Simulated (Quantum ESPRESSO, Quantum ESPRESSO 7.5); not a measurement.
**Pt(110), 5 layers against a metal electrode, stepped through the charge of the slab**

Wanted: a table for Pt(110), 5 layers against a metal electrode against the charge of the slab, and what can be fitted to it.

Method: plane-wave DFT, PBE, GBRV ultrasoft pseudopotentials, in Quantum ESPRESSO 7.5.

## (1) The structure

Symmetry: Fm-3m, No. 225, cubic system. Conventional cell: a = 3.920 Å, b = 3.920 Å, c = 3.920 Å, α = 90.00°, β = 90.00°, γ = 90.00°. Nearest to Pt lie 12 Pt at 2.77 Å.

Set-up: The slab is relaxed neutral, then held. ESM with bc3: vacuum below and a metal electrode about 6 Å above the top atoms. Cold smearing of 0.02 Ry. Charges are set per cell from the starting area. The slabs take the lattice constants of the bulk relaxed by the same program.

Members 2, 3, 4.5, 6, 7 and 8 took the same steps and show in the table alone.

## (2) Relaxing cell and ions of the reference

The bulk crystal is relaxed in cell and atoms; the members are built on its lattice constants.

ref.vc.in reads:

```
&control
  prefix = 'ref.vc'
  outdir = './out'
  pseudo_dir = './pseudo'
  nstep = 40
  forc_conv_thr = 0.0003
  calculation = 'vc-relax'
/
&system
  ibrav = 0
  nat = 1
  ntyp = 1
  ecutwfc = 50
  ecutrho = 250
  occupations = 'smearing'
  smearing = 'mv'
  degauss = 0.02
/
&electrons
  conv_thr = 1e-09
  mixing_beta = 0.4
  electron_maxstep = 120
/
&ions
/
&cell
  press_conv_thr = 0.3
/
ATOMIC_SPECIES
  Pt  195.0840  pt_pbe_v1.4.uspp.F.UPF
CELL_PARAMETERS angstrom
  0.00000000000000 1.96000000000000 1.96000000000000
  1.96000000000000 0.00000000000000 1.96000000000000
  1.96000000000000 1.96000000000000 0.00000000000000
ATOMIC_POSITIONS crystal
  Pt  0.000000000000 0.000000000000 0.000000000000
K_POINTS automatic
  18 18 18 0 0 0
```

Run with:

```
> OMP_NUM_THREADS=1 mpirun -n 4 pw.x -nk 4 -in ref.vc.in > ref.vc.out
```

The program printed:

```text
Program PWSCF v.7.5 starts
[citation notice left out]

     Parallel version (MPI & OpenMP), running on       4 processor cores
     Number of MPI processes:                 4
     Threads/MPI process:                     1

     MPI processes distributed on     1 nodes
[...]
Current dimensions of program PWSCF are:
     Max number of different atomic species (ntypx) = 10
     Max number of k-points (npk) =  40000
     Max angular momentum in pseudopotentials (lmaxx) =  4
     Message from routine setup:
     using ibrav=0 with symmetry is DISCOURAGED, use correct ibrav instead

     K-points division:     npool     =       4
     Subspace diagonalization in iterative solution of the eigenvalue problem:
     a serial algorithm will be used

     G-vector sticks info
     --------------------
     sticks:   dense  smooth     PW     G-vecs:    dense   smooth      PW
     Sum         475     379    121                 6855     4909     941

     Using Slab Decomposition

     bravais-lattice index     =            0
     lattice parameter (alat)  =       5.2381  a.u.
     unit-cell volume          =     101.6237 (a.u.)^3
     number of atoms/cell      =            1
     number of atomic types    =            1
     number of electrons       =        16.00
     number of Kohn-Sham states=           12
     kinetic-energy cutoff     =      50.0000  Ry
     charge density cutoff     =     250.0000  Ry
     scf convergence threshold =      1.0E-09
     mixing beta               =       0.4000
     number of iterations used =            8  plain     mixing
     energy convergence thresh.=      1.0E-04
     force convergence thresh. =      3.0E-04
     press convergence thresh. =      3.0E-01
     Exchange-correlation=  SLA  PW   PBX  PBC
                           (   1   4   3   4   0   0   0)
     nstep                     =           40

     celldm(1)=   5.238054  celldm(2)=   0.000000  celldm(3)=   0.000000
     celldm(4)=   0.000000  celldm(5)=   0.000000  celldm(6)=   0.000000

     crystal axes: (cart. coord. in units of alat)
               a(1) = (   0.000000   0.707107   0.707107 )
               a(2) = (   0.707107   0.000000   0.707107 )
               a(3) = (   0.707107   0.707107   0.000000 )

     reciprocal axes: (cart. coord. in units 2 pi/alat)
               b(1) = ( -0.707107  0.707107  0.707107 )
               b(2) = (  0.707107 -0.707107  0.707107 )
               b(3) = (  0.707107  0.707107 -0.707107 )

     PseudoPot. # 1 for Pt read from file:
     ./pseudo/pt_pbe_v1.4.uspp.F.UPF
     Pseudo is Ultrasoft + core correction, Zval = 16.0
     Generated by new atomic code, or converted to UPF format
     Using radial grid of  985 points,  6 beta functions with:
                l(1) =   0
                l(2) =   0
                l(3) =   1
                l(4) =   1
                l(5) =   2
                l(6) =   2
     Q(r) pseudized with  8 coefficients,  rinner =    1.300   1.300   1.300
                                                       1.300   1.300

     atomic species   valence    mass     pseudopotential
     Pt               16.00   195.08400     Pt( 1.00)

     48 Sym. Ops., with inversion, found

   Cartesian axes

     site n.     atom                  positions (alat units)
         1        Pt     tau(   1) = (   0.0000000   0.0000000   0.0000000  )

     number of k points=   195  Marzari-Vanderbilt smearing, width (Ry)=  0.0200

     Number of k-points >= 100: set verbosity='high' to print them.

     Dense  grid:     6855 G-vectors     FFT dimensions: (  27,  27,  27)

     Smooth grid:     4909 G-vectors     FFT dimensions: (  24,  24,  24)

     Estimated max dynamical RAM per process >      17.74 MB

     Estimated total dynamical RAM >      65.95 MB

     Initial potential from superposition of free atoms

     starting charge      15.5000, renormalised to      16.0000

     negative rho (up, down):  1.911E-01 0.000E+00
     Starting wfcs are   12 randomized atomic wfcs

     total cpu time spent up to now is        0.8 secs

     per-process dynamical memory:    17.5 Mb

     Self-consistent Calculation

     iteration #  1     ecut=    50.00 Ry     beta= 0.40
     Davidson diagonalization with overlap
     ethr =  1.00E-02,  avg # of iterations =  4.5

     negative rho (up, down):  1.811E-01 0.000E+00

     total cpu time spent up to now is        1.1 secs

     total energy              =    -210.60363711 Ry
     estimated scf accuracy    <       0.72125472 Ry

     iteration #  2     ecut=    50.00 Ry     beta= 0.40
[...]
negative rho (up, down):  1.793E-01 0.000E+00

[...]
total energy              =    -210.69054647 Ry
     estimated scf accuracy    <       0.02212487 Ry

     iteration #  3     ecut=    50.00 Ry     beta= 0.40
[...]
negative rho (up, down):  1.786E-01 0.000E+00

[...]
total energy              =    -210.69495324 Ry
     estimated scf accuracy    <       0.00117710 Ry

     iteration #  4     ecut=    50.00 Ry     beta= 0.40
[...]
negative rho (up, down):  1.785E-01 0.000E+00

[...]
total energy              =    -210.69500199 Ry
     estimated scf accuracy    <       0.00040287 Ry

     iteration #  5     ecut=    50.00 Ry     beta= 0.40
[...]
negative rho (up, down):  1.785E-01 0.000E+00

[...]
total energy              =    -210.69509007 Ry
     estimated scf accuracy    <       0.00000079 Ry

     iteration #  6     ecut=    50.00 Ry     beta= 0.40
[...]
negative rho (up, down):  1.785E-01 0.000E+00

[...]
total energy              =    -210.69509062 Ry
     estimated scf accuracy    <       0.00000012 Ry

     iteration #  7     ecut=    50.00 Ry     beta= 0.40
[...]
negative rho (up, down):  1.785E-01 0.000E+00

[...]
total energy              =    -210.69509070 Ry
     estimated scf accuracy    <       0.00000002 Ry

     iteration #  8     ecut=    50.00 Ry     beta= 0.40
[...]
negative rho (up, down):  1.785E-01 0.000E+00

[...]
End of self-consistent calculation

     Number of k-points >= 100: set verbosity='high' to print the bands.

     the Fermi energy is    22.6278 ev

!    total energy              =    -210.69509073 Ry
     estimated scf accuracy    <          4.3E-11 Ry
     smearing contrib. (-TS)   =      -0.00048502 Ry
[...]
The total energy is F=E-TS. E is the sum of the following terms:
     one-electron contribution =     -23.57605738 Ry
     hartree contribution      =      25.64334862 Ry
     xc contribution           =     -56.88086758 Ry
     ewald contribution        =    -155.88196395 Ry

     convergence has been achieved in   6 iterations

     negative rho (up, down):  1.794E-01 0.000E+00

     Forces acting on atoms (cartesian axes, Ry/au):

     atom    1 type  1   force =     0.00000000    0.00000000    0.00000000

     Total force =     0.000000     Total SCF correction =     0.000000

     Computing stress (Cartesian axis) and pressure

     negative rho (up, down):  1.794E-01 0.000E+00
          total   stress  (Ry/bohr**3)                   (kbar)     P=      -34.29
  -0.00023313  -0.00000000  -0.00000000          -34.29       -0.00       -0.00
  -0.00000000  -0.00023313  -0.00000000           -0.00      -34.29       -0.00
  -0.00000000  -0.00000000  -0.00023313           -0.00       -0.00      -34.29

     Energy error            =      9.6E-04 Ry
     Gradient error          =      0.0E+00 Ry/Bohr
     Cell gradient error     =      3.4E+01 kbar

     number of scf cycles    =   2
     number of bfgs steps    =   1

     enthalpy           old  =    -210.6950907321 Ry
     enthalpy           new  =    -210.6960547961 Ry

     CASE: enthalpy          _new < enthalpy          _old

     new trust radius        =       0.0089598959 bohr
     new conv_thr            =            1.0E-11 Ry

     new unit-cell volume =    105.33890 a.u.^3 (    15.60961 Ang^3 )
     density =     20.75289 g/cm^3

CELL_PARAMETERS (angstrom)
   0.000000000   1.983599823   1.983599823
   1.983599823   0.000000000   1.983599823
   1.983599823   1.983599823   0.000000000

ATOMIC_POSITIONS (crystal)
Pt               0.0000000000        0.0000000000        0.0000000000

[...]
NEW-OLD atomic charge density approx. for the potential
     New effective cutoffs (rho, wfc):  243.74   48.81

     negative rho (up, down):  1.791E-01 0.000E+00

     total cpu time spent up to now is        4.6 secs

     per-process dynamical memory:    24.5 Mb

     Self-consistent Calculation

     iteration #  1     ecut=    50.00 Ry     beta= 0.40
     Davidson diagonalization with overlap
     ethr =  1.00E-06,  avg # of iterations =  3.1

     Threshold (ethr) on eigenvalues was too large:
     Diagonalizing with lowered threshold

     Davidson diagonalization with overlap
     ethr =  8.95E-08,  avg # of iterations =  1.0

     negative rho (up, down):  1.792E-01 0.000E+00

     total cpu time spent up to now is        5.1 secs

     total energy              =    -210.69622846 Ry
     estimated scf accuracy    <       0.00001410 Ry

[...]
iteration #  6     ecut=    50.00 Ry     beta= 0.40
[...]
negative rho (up, down):  1.792E-01 0.000E+00

[...]
End of self-consistent calculation

     Number of k-points >= 100: set verbosity='high' to print the bands.

     the Fermi energy is    21.5581 ev

!    total energy              =    -210.69623111 Ry
     estimated scf accuracy    <          4.9E-12 Ry
     smearing contrib. (-TS)   =      -0.00050585 Ry
     internal energy E=F+TS    =    -210.69572526 Ry

     The total energy is F=E-TS. E is the sum of the following terms:
     one-electron contribution =     -22.58122106 Ry
     hartree contribution      =      25.34126355 Ry
     xc contribution           =     -56.89486485 Ry
     ewald contribution        =    -156.56090290 Ry

     convergence has been achieved in   6 iterations

     negative rho (up, down):  1.792E-01 0.000E+00

     Forces acting on atoms (cartesian axes, Ry/au):

     atom    1 type  1   force =     0.00000000    0.00000000    0.00000000

     Total force =     0.000000     Total SCF correction =     0.000000

     Computing stress (Cartesian axis) and pressure

     negative rho (up, down):  1.792E-01 0.000E+00
          total   stress  (Ry/bohr**3)                   (kbar)     P=       -2.73
  -0.00001858   0.00000000   0.00000000           -2.73        0.00        0.00
   0.00000000  -0.00001858   0.00000000            0.00       -2.73        0.00
   0.00000000   0.00000000  -0.00001858            0.00        0.00       -2.73

     Energy error            =      1.8E-04 Ry
     Gradient error          =      0.0E+00 Ry/Bohr
     Cell gradient error     =      2.7E+00 kbar

     number of scf cycles    =   3
     number of bfgs steps    =   2

     enthalpy           old  =    -210.6960547961 Ry
     enthalpy           new  =    -210.6962311133 Ry

     CASE: enthalpy          _new < enthalpy          _old

     new trust radius        =       0.0007668834 bohr
     new conv_thr            =            1.0E-11 Ry

     new unit-cell volume =    105.22088 a.u.^3 (    15.59213 Ang^3 )
     density =     20.77617 g/cm^3

CELL_PARAMETERS (angstrom)
   0.000000000   1.982858753   1.982858753
   1.982858753   0.000000000   1.982858753
   1.982858753   1.982858753   0.000000000

ATOMIC_POSITIONS (crystal)
Pt               0.0000000000        0.0000000000        0.0000000000

[...]
NEW-OLD atomic charge density approx. for the potential
     New effective cutoffs (rho, wfc):  243.92   48.85

     negative rho (up, down):  1.792E-01 0.000E+00

     total cpu time spent up to now is        6.4 secs

     per-process dynamical memory:    24.5 Mb

[...]
!    total energy              =    -210.69623216 Ry
[...]
Total force =     0.000000     Total SCF correction =     0.000000
[...]
Self-consistent Calculation

     iteration #  1     ecut=    50.00 Ry     beta= 0.40
     Davidson diagonalization with overlap
     ethr =  1.00E-06,  avg # of iterations = 11.4

     negative rho (up, down):  1.818E-01 0.000E+00

     total cpu time spent up to now is        8.3 secs

     total energy              =    -210.59035520 Ry
     estimated scf accuracy    <       0.77193428 Ry

[...]
iteration #  9     ecut=    50.00 Ry     beta= 0.40
[...]
negative rho (up, down):  1.791E-01 0.000E+00

[...]
End of self-consistent calculation

     Number of k-points >= 100: set verbosity='high' to print the bands.

     the Fermi energy is    21.5909 ev

!    total energy              =    -210.69627106 Ry
     estimated scf accuracy    <          2.5E-12 Ry
     smearing contrib. (-TS)   =      -0.00050511 Ry
     internal energy E=F+TS    =    -210.69576595 Ry

     The total energy is F=E-TS. E is the sum of the following terms:
     one-electron contribution =     -22.49568732 Ry
     hartree contribution      =      25.31543058 Ry
     xc contribution           =     -56.89609355 Ry
     ewald contribution        =    -156.61941565 Ry

     convergence has been achieved in   9 iterations

     negative rho (up, down):  1.791E-01 0.000E+00

     Forces acting on atoms (cartesian axes, Ry/au):

     atom    1 type  1   force =     0.00000000    0.00000000    0.00000000

     Total force =     0.000000     Total SCF correction =     0.000000

     Computing stress (Cartesian axis) and pressure

     negative rho (up, down):  1.791E-01 0.000E+00
          total   stress  (Ry/bohr**3)                   (kbar)     P=        0.64
   0.00000434   0.00000000   0.00000000            0.64        0.00        0.00
   0.00000000   0.00000434   0.00000000            0.00        0.64        0.00
   0.00000000   0.00000000   0.00000434            0.00        0.00        0.64

[...]
=------------------------------------------------------------------------------=
   JOB DONE.
=------------------------------------------------------------------------------=
```

Run time: 11 s. Hardware: 4 MPI ranks of Intel Xeon Platinum 8559C (Emerald Rapids), shared host; peak memory 0.26 GiB.

The steps of the relaxation:

```tsv
step	energy less that of the first step (eV)	largest force (eV/Å)	volume (Å³)
1	0.0000	0.0000	15.06
2	-0.0131	0.0000	15.81
3	-0.0155	0.0000	15.61
4	-0.0155	0.0000	15.59
5	-0.0161	0.0000	15.59
```

```tsv
conventional cell, symmetrised	before	after	change
a (Å)	3.920	3.966	+1.2 %
b (Å)	3.920	3.966	+1.2 %
c (Å)	3.920	3.966	+1.2 %
volume (Å³/atom)	15.06	15.59	+3.5 %
```

The relaxed structure:

```xyz
1
Lattice="0.0000 1.9829 1.9829 1.9829 0.0000 1.9829 1.9829 1.9829 0.0000" Properties=species:S:1:pos:R:3 pbc="T T T"
Pt    0.0000    0.0000    0.0000
```

 The last row is no step: it is a fresh SCF in the final cell with a new plane-wave basis, -1 meV from the row before.

Numbers from this step:

* free energy: -2866.6688 eV
* Fermi energy: 21.59 eV

(Part 1 of 4 ends here.)

[Logs are printed without paths, hosts, clocks, repeated set-up lines and the standing remarks that a program may print on its own settings, such as how far it seeks lower states.]

[Hosts, paths, dates, database ids (printed as entryN), source tags and the programs' standing remarks are cut or masked in the printed files.]

[Maps of the electrostatic potential energy from the unnamed code leave out the sawtooth potential of an applied field or a dipole correction, so their vacuum need not be flat; planar profiles and work functions include it.]
